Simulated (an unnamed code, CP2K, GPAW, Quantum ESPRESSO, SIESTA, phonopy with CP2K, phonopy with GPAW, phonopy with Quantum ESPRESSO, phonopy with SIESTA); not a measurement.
**Cs3SBr (Pm-3m): zone-centre modes from displaced atoms**

Is this structure of Cs3SBr (Pm-3m) stable at the zone centre, and do the programs agree?

Method: DFT PBE, scalar-relativistic, plane waves, PAW (first level), in the unnamed code.

The structure was built from a prototype and need not be the compound's stable phase.

## Step 1: The structure

It takes space group Pm-3m (No. 221, cubic). Conventional cell: a = 6.669 Å, b = 6.669 Å, c = 6.669 Å, α = 90.00°, β = 90.00°, γ = 90.00°. Nearest to Br lie 12 Cs at 4.72 Å. Nearest to S lie 6 Cs at 3.33 Å. Nearest to Cs lie 2 S at 3.33 Å and 8 Cs at 4.72 Å and 4 Br at 4.72 Å. Farther neighbours and most contacts between anions are not listed.

## Step 2: A first look

A cheap run with smearing and empty bands tells whether the crystal has a gap, which sets the smearing width and the k meshes later on.

The input, input.yaml:

```yaml
crystal:
  lattice:
    - [6.669, 0.0, 0.0]
    - [0.0, 6.669, 0.0]
    - [0.0, 0.0, 6.669]
  atoms:
    - { symbol: Br, position: [0.0, 0.0, 0.0] }
    - { symbol: S, position: [0.5, 0.5, 0.5] }
    - { symbol: Cs, position: [0.5, 0.5, 0.0] }
    - { symbol: Cs, position: [0.5, 0.0, 0.5] }
    - { symbol: Cs, position: [0.0, 0.5, 0.5] }
kpoints:
  mp_grid: { grid: [4, 4, 4] }
hamiltonian:
  xc: pbe
scf:
  occupations: { method: gaussian, width: 0.1 }
output:
  forces: true
  stress: true
  eigenvalues: true
```

Started as:

```
$ dft run input.yaml --threads 2 --pin off --max-ram 5120MiB --backend cpu --events-out ev --progress --plain --runs-dir out
```

Numbers of over 12 decimals in the logs are rounded to 6 here.

The program printed:

```text
Engine: dft, aarch64-unknown-linux-gnu
Pseudopotentials: kind: paw
Pseudopotential: Br, paw, valence charge 7, recommended cutoff 420 eV (normal), Br.paw
Pseudopotential: S, paw, valence charge 6, recommended cutoff 420 eV (normal), S.paw
Pseudopotential: Cs, paw, valence charge 9, recommended cutoff 420 eV (normal), Cs.paw
Functional definition: PBE
  parameter kappa = 0.804
  parameter beta = 0.066725
  exchange = pbe_x(kappa = kappa, mu = beta*pi^2/3)
  correlation = pbe_c(beta = beta)
Crystal: 5 atoms, lattice volume = 296.608 Å³
Basis set: ecut = 420 eV, 5743 PW (Γ), exchange–correlation on 90×90×90 points (8 copies of the dense FFT grid, shifted against one another)
Bands: 25, of which v1, the nominal top of the filled ones, is band 20 counted from 1 (19 counted from 0)
Symmetry: 48 space group operations
Space group: Pm-3m (ITA 221), of the structure as read, at distance tolerance 6.7e-5 Å
k-points: 10 of 64
[...]
Σ components = -20703.509613   (vs F -20703.509613, Δ=0.00e0)
--- Forces (eV/Å), atoms counted from 1 ---
  atom   1  Br    -0.00000000    -0.00000000     0.00000000
  atom   2  S      0.00000000    -0.00000000    -0.00000000
  atom   3  Cs     0.00000000     0.00000000     0.00000000
  atom   4  Cs    -0.00000000    -0.00000000     0.00000000
  atom   5  Cs     0.00000000     0.00000000     0.00000000
  max |Σ_I F_I| component: 2.12e-29 eV/Å
--- Stress (GPa, compression-positive) ---
       -0.055677      -0.000000       0.000000
       -0.000000      -0.055677      -0.000000
        0.000000      -0.000000      -0.055677
  P = ⅓ Tr σ = -0.0557 GPa (-0.557 kbar)
--- Band table (eV; the first three rows and the last of 10) ---
  k-point 0: bands = [... 16 lower, 0.4474, 2.6196, 2.6196, 2.6196, 3.7150, 5.1752, 5.1752, 5.6386]
  k-point 1: bands = [... 16 lower, 0.4354, 2.1321, 2.5735, 2.5735, 4.1324, 5.3045, 5.4949, 5.7586]
  k-point 2: bands = [... 16 lower, 0.4235, 1.7214, 2.5312, 2.5312, 4.8883, 5.0849, 5.9279, 6.0285]
  k-point 9: bands = [... 16 lower, 0.4161, 1.5357, 1.5357, 1.5357, 5.3259, 5.8930, 5.8930, 5.8930]
[key lines of the parts left out:]
SCF converged after 7 iterations
Free energy (F): -20703.509613 eV
Fermi energy:    3.172319 eV
```

Wall time 2 s (2 threads of Arm Neoverse V2, shared host); peak memory 0.5 GiB.

Worked out from the results:

```
pressure          : -0.05568 GPa
gap on the k-mesh : 1.095 eV
volume per atom   : 59.32 Å³
```

A gap of 1.1 eV opens on this mesh, so the crystal is taken as an insulator; the start stands at -0.056 GPa.

## Step 3: Relaxation

Harmonic phonons need atoms free of forces, and the cell at zero pressure is wanted, so the reference level first brings cell and atoms to rest.

input.yaml, the sections that differ from step 2:

```yaml
scf:
  occupations: { method: gaussian, width: 0.02 }
output:
  forces: true
  stress: true
  eigenvalues: true
  write_density: true
  write_potential: true
  elf: true
  volumetric_format: npy
relax:
  adjacent_minimum: "off"
  f_tol: 0.005
  max_steps: 80
  cell: { stress_tol: 0.05 }
# crystal, kpoints, hamiltonian: as in step 2
```

The program printed:

```text
[...]
Crystal: 5 atoms, lattice volume = 296.608 Å³
Basis set: ecut = 420 eV, 5743 PW (Γ), exchange–correlation on 90×90×90 points (8 copies of the dense FFT grid, shifted against one another)
Bands: 25, of which v1, the nominal top of the filled ones, is band 20 counted from 1 (19 counted from 0)
Symmetry: 48 space group operations
[...]
k-points: 10 of 64
[...]
SCF iter   1: F=—  HF=-20703.523223 eV  |F-HF|=—  |Δ(HF+E_count)|=         —  Δρ=2.21e-3  dr2=4.58e-2  ethr=1.77e-3  ⟨swp⟩=10.9  Hψ=1556  notcnv=0
[...]
SCF iter   7: F=-20703.509613 eV  HF=-20703.509613 eV  |F-HF|=1.94e-8  |Δ(HF+E_count)|=   3.33e-7  Δρ=1.27e-6  dr2=9.81e-9  ethr=2.50e-10  ⟨swp⟩=15.1  Hψ=2132  notcnv=0
SCF 1 converged in 7 iterations: F = -20703.509613 eV  dr2 = 9.81e-9
[...]
relax step   1: F+E_penalty+E_count = -20703.50961265 eV  Δ(F+E_penalty+E_count) = +0.000e0 eV  max|allowed force component| = 1.244e-29 eV/Å  Δτ_max = 0.0000 Å  P = -0.056 GPa  Ω = 296.608 Å³  (7 SCF iters, dr2 threshold 1.00e-7 eV, accepted)
[...]
relax step   2: F+E_penalty+E_count = -20703.50976741 eV  Δ(F+E_penalty+E_count) = -1.548e-4 eV  max|allowed force component| = 2.708e-30 eV/Å  Δτ_max = 0.0000 Å  P = -0.041 GPa  Ω = 296.107 Å³  energy of the carried Pulay correction = +3.770e-6 eV  (6 SCF iters, dr2 threshold 7.75e-9 eV, accepted)
[...]
relax step   3: F+E_penalty+E_count = -20703.50976013 eV  Δ(F+E_penalty+E_count) = +7.277e-6 eV  max|allowed force component| = 2.748e-30 eV/Å  Δτ_max = 0.0000 Å  P = -0.041 GPa  Ω = 296.107 Å³  stress off target by 4.08e-2 GPa  SCF on the basis re-selected at this cell (its energy is not comparable with the rows above)  (5 SCF iters)
basis re-selected at this cell: Δ(F+E_penalty+E_count) = +7.277e-6 eV, ΔP = +0.000 GPa vs the last step (what re-selecting the basis moved, of the pressure what is left beyond the Pulay correction that the steps carried, after the strain that the cell walked since its last selection, with what the two solves' SCF thresholds leave and, on support functions, any second-order correction that the steps lacked; it is no m [...]
SCF converged after 5 iterations
Free energy (F): -20703.509760 eV
[...]
Internal energy: -20703.509760 eV  (E = F + TS)
E sigma→0 (E₀):  -20703.509760 eV
Fermi energy:    3.178519 eV
[...]
--- Stress (GPa, compression-positive) ---
       -0.040838      -0.000000       0.000000
       -0.000000      -0.040838       0.000000
        0.000000       0.000000      -0.040838
  P = ⅓ Tr σ = -0.0408 GPa (-0.408 kbar)
--- Band table (eV; the first three rows and the last of 10) ---
  k-point 0: bands = [... 16 lower, 0.4546, 2.6310, 2.6310, 2.6310, 3.7257, 5.1849, 5.1849, 5.6476, ... 1 higher]
  k-point 1: bands = [... 16 lower, 0.4425, 2.1418, 2.5847, 2.5847, 4.1437, 5.3151, 5.5051, 5.7677, ... 1 higher]
  k-point 2: bands = [... 16 lower, 0.4305, 1.7295, 2.5423, 2.5423, 4.9000, 5.0976, 5.9373, 6.0394, ... 1 higher]
  k-point 9: bands = [... 16 lower, 0.4233, 1.5430, 1.5430, 1.5430, 5.3358, 5.9046, 5.9046, 5.9046, ... 1 higher]
--- Relaxed structure (2 steps of the walk, 2 accepted, 1 SCFs on fresh bases) ---
  F+E_penalty+E_count = -20703.50976013 eV   max|allowed force component| = 2.748e-30 eV/Å   (the final SCF, on the basis selected at the relaxed cell)
  cell:  # Å, volume = 296.1069 Å³
    - [6.665246, 0, 0]
    - [0, 6.665246, 0]
    - [0, 0, 6.665246]
  atoms:
    - { symbol: Br, position: [0, 0, 0] }
    - { symbol: S, position: [0.5, 0.5, 0.5] }
    - { symbol: Cs, position: [0.5, 0.5, 0] }
    - { symbol: Cs, position: [0.5, 0, 0.5] }
    - { symbol: Cs, position: [0, 0.5, 0.5] }
```

Run time: 7.2 s. Hardware: 2 threads; peak memory 0.53 GiB; 14 s of CPU time.

Little changed from the start: no atom moved by 0.005 Å and no cell edge by 0.1 %.

Numbers from this step:

```
pressure        : -0.04084 GPa
volume per atom : 59.22 Å³
```

## Step 4: Tight relaxation

Linear response wants forces and stress near zero, so the relaxation is tightened. Mesh or smearing change with it, which can move the cell a little.

The input, input.yaml:

```yaml
crystal:
  lattice:
    - [6.6652458325, 0.0, 0.0]
    - [0.0, 6.6652458325, 0.0]
    - [0.0, 0.0, 6.6652458325]
  atoms:
    - { symbol: Br, position: [0.0, 0.0, 0.0] }
    - { symbol: S, position: [0.5, 0.5, 0.5] }
    - { symbol: Cs, position: [0.5, 0.5, 0.0] }
    - { symbol: Cs, position: [0.5, 0.0, 0.5] }
    - { symbol: Cs, position: [0.0, 0.5, 0.5] }
kpoints:
  mp_grid: { grid: [4, 4, 4] }
hamiltonian:
  xc: pbe
scf:
  occupations: { method: fixed }
output:
  forces: true
  stress: true
  eigenvalues: true
relax:
  adjacent_minimum: "off"
  f_tol: 0.001
  max_steps: 60
  cell: { stress_tol: 0.01 }
```

The program printed:

```text
[...]
Crystal: 5 atoms, lattice volume = 296.107 Å³
Basis set: ecut = 420 eV, 5743 PW (Γ), exchange–correlation on 90×90×90 points (8 copies of the dense FFT grid, shifted against one another)
Bands: 25, of which v1, the nominal top of the filled ones, is band 20 counted from 1 (19 counted from 0)
Symmetry: 48 space group operations
[...]
k-points: 10 of 64
[...]
SCF iter   1: F=—  HF=-20703.523320 eV  |F-HF|=—  |Δ(HF+E_count)|=         —  Δρ=2.25e-3  dr2=4.68e-2  ethr=1.77e-3  ⟨swp⟩=5.2  Hψ=1039  notcnv=0  defer=19
[...]
SCF iter   7: F=-20703.509760 eV  HF=-20703.509760 eV  |F-HF|=1.85e-8  |Δ(HF+E_count)|=   3.03e-7  Δρ=1.34e-6  dr2=1.12e-8  ethr=2.50e-10  ⟨swp⟩=14.1  Hψ=1810  notcnv=0
SCF 1 converged in 7 iterations: F = -20703.509760 eV  dr2 = 1.12e-8
[...]
relax step   1: F+E_penalty+E_count = -20703.50976012 eV  Δ(F+E_penalty+E_count) = +0.000e0 eV  max|allowed force component| = 1.068e-29 eV/Å  Δτ_max = 0.0000 Å  P = -0.041 GPa  Ω = 296.107 Å³  (7 SCF iters, dr2 threshold 1.00e-7 eV, accepted)
[...]
relax step   2: F+E_penalty+E_count = -20703.50984381 eV  Δ(F+E_penalty+E_count) = -8.368e-5 eV  max|allowed force component| = 6.791e-30 eV/Å  Δτ_max = 0.0000 Å  P = -0.030 GPa  Ω = 295.741 Å³  energy of the carried Pulay correction = +2.827e-6 eV  (6 SCF iters, dr2 threshold 4.16e-9 eV, accepted)
[...]
relax step   4: F+E_penalty+E_count = -20703.50993783 eV  Δ(F+E_penalty+E_count) = +6.543e-6 eV  max|allowed force component| = 3.361e-29 eV/Å  Δτ_max = 0.0000 Å  P = +0.000 GPa  Ω = 294.739 Å³  stress off target by 3.52e-4 GPa  SCF on the basis re-selected at this cell (its energy is not comparable with the rows above)  (8 SCF iters)
[...]
SCF converged after 8 iterations
Free energy (F): -20703.509938 eV
[...]
Internal energy: -20703.509938 eV  (E = F + TS)
E sigma→0 (E₀):  -20703.509938 eV
Fermi energy:    2.662348 eV
[...]
--- Stress (GPa, compression-positive) ---
        0.000352      -0.000000       0.000000
       -0.000000       0.000352       0.000000
        0.000000       0.000000       0.000352
  P = ⅓ Tr σ = 0.0004 GPa (0.004 kbar)
--- Band table (eV; the first three rows and the last of 10) ---
  k-point 0: bands = [... 16 lower, 0.4742, 2.6623, 2.6623, 2.6623, 3.7548, 5.2113, 5.2113, 5.6722, ... 1 higher]
  k-point 1: bands = [... 16 lower, 0.4619, 2.1684, 2.6157, 2.6157, 4.1746, 5.3439, 5.5329, 5.7929, ... 1 higher]
  k-point 2: bands = [... 16 lower, 0.4497, 1.7519, 2.5728, 2.5728, 4.9320, 5.1322, 5.9630, 6.0691, ... 1 higher]
  k-point 9: bands = [... 16 lower, 0.4428, 1.5633, 1.5633, 1.5633, 5.3629, 5.9367, 5.9367, 5.9367, ... 1 higher]
--- Relaxed structure (3 steps of the walk, 3 accepted, 1 SCFs on fresh bases) ---
[...]
cell:  # Å, volume = 294.7386 Å³
    - [6.654963, 0, 0]
    - [0, 6.654963, 0]
    - [0, 0, 6.654963]
  atoms:
    - { symbol: Br, position: [0, 0, 0] }
    - { symbol: S, position: [0.500000, 0.500000, 0.500000] }
    - { symbol: Cs, position: [0.500000, 0.500000, 0] }
    - { symbol: Cs, position: [0.500000, 0, 0.500000] }
    - { symbol: Cs, position: [0, 0.500000, 0.500000] }
```

It took 9.1 s on 2 threads; peak memory 0.52 GiB.

Step by step:

| step | energy less that of the first step (eV) | largest force component (eV/Å) | pressure (GPa) | volume (Å³) |
| --- | --- | --- | --- | --- |
| 1 | 0.0000 | 0.0000 | -0.04 | 296.11 |
| 2 | -0.0001 | 0.0000 | -0.03 | 295.74 |
| 3 | -0.0002 | 0.0000 | 0.00 | 294.74 |
| 4* | -0.0002 | 0.0000 | 0.00 | 294.74 |

Relaxation steps marked * repeat the geometry before them on a plane-wave basis chosen anew for their cell, so energy and pressure can jump there.

The run keeps the 48 symmetry operations that it works with, so distortions that break them were not tested.

| conventional cell, symmetrised | before | after | change |
| --- | --- | --- | --- |
| a (Å) | 6.665 | 6.655 | -0.2 % |
| b (Å) | 6.665 | 6.655 | -0.2 % |
| c (Å) | 6.665 | 6.655 | -0.2 % |
| volume (Å³/atom) | 59.22 | 58.95 | -0.5 % |

Final coordinates:

```xyz
5
Lattice="6.6550 0.0000 0.0000 0.0000 6.6550 0.0000 0.0000 0.0000 6.6550" Properties=species:S:1:pos:R:3 pbc="T T T"
Br    0.0000    0.0000    0.0000
S     3.3275    3.3275    3.3275
Cs    3.3275    3.3275    0.0000
Cs    3.3275    0.0000    3.3275
Cs    0.0000    3.3275    3.3275
```

Worked out from the results:

| Item | Value |
| --- | --- |
| pressure | 3.52e-4 GPa |
| gap on the k-mesh | 1.092 eV |
| volume per atom | 58.95 Å³ |

The pressure is down to 3.5e-4 GPa, small enough for phonons.

[end of part 1 of 3]

[Host names and launcher messages were left out of these logs when they were recorded.]

[Logs are printed without paths, hosts, clocks, repeated set-up lines and the standing remarks that a program may print on its own settings, such as how far it seeks lower states.]

[Hosts, paths, dates, database ids (printed as entryN), source tags and the programs' standing remarks are cut or masked in the printed files.]

[This study's Quantum ESPRESSO runs used version 7.5.]
